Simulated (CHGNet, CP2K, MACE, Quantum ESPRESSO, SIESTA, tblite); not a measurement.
# Counterpoise by hand: graphene/h-AlN heterobilayer (68 atoms), CP2K triple zeta, PBE+D3(BJ)

The cell holds 68 atoms (42 C, 13 Al and 13 N). Recipe: 21 cells of graphene (a = 2.46 Å, strained +0.05 %) and 13 cells of h-AlN (a = 3.13 Å, -0.05 %) on one hexagonal cell, twist 57.00 deg; facing planes 3.44 Å apart; 16 Å of vacuum; displaced by a Gaussian of 0.01 Å.

Calculated with CP2K 2026.2: PBE+D3(BJ); TZVP-UZH, GTH-PBE potentials, 600 Ry; k-points Γ. All runs use one cell and frozen positions; the face is 110.2 Å².

| run | free energy (eV) |
| --- | --- |
| whole cell | -10790.051 |
| lower part alone | -6509.310 |
| upper part alone | -4278.778 |
| lower part, with the upper part's basis functions | -6509.326 |
| upper part, with the lower part's basis functions | -4278.850 |

Task: Find the interaction energy per area with and without counterpoise, and the basis set superposition error of each part.

**Working.**

Uncorrected: -10790.051 − (-6509.310) − (-4278.778) = -1.963 eV, or -17.8 meV/Å².

The added functions change the lower part by -6509.326 − (-6509.310) = -0.016 eV and the upper part by -4278.850 − (-4278.778) = -0.072 eV, both downwards, as a larger basis should.

Counterpoise: -10790.051 − (-6509.326) − (-4278.850) = -1.875 eV, or -17.0 meV/Å².

A plane-wave run of the same three cells (Quantum ESPRESSO, PBE+D3(BJ); plane waves, SSSP efficiency, 60/480 Ry; k-points Γ), whose basis doesn't follow the atoms, gives -1.939 eV, or -17.6 meV/Å². The uncorrected value lies 0.2 meV/Å² from it and the corrected one 0.6, on the other side.

Limits: the two programs also differ in potentials, and the geometry isn't a DFT minimum.

Wall times in the study that this comes from, which may hold more runs than are used here, on shared hosts:

| program | run | level | formula | atoms | k-mesh | basis | hardware | runs | wall time |
| --- | --- | --- | --- | --- | --- | --- | --- | --- | --- |
| Quantum ESPRESSO's pw.x | SCF | PBE+D3(BJ) | Al13C42N13; C; AlN | 26 to 68 | 1×1×1 | – | 4 MPI ranks of Arm Neoverse V2 | 3 | 2.3 to 6.1 min each |

[Hosts, paths, dates, database ids (printed as entryN), source tags and the programs' standing remarks are cut or masked in the printed files.]

[This study's Quantum ESPRESSO runs used version 7.5.]
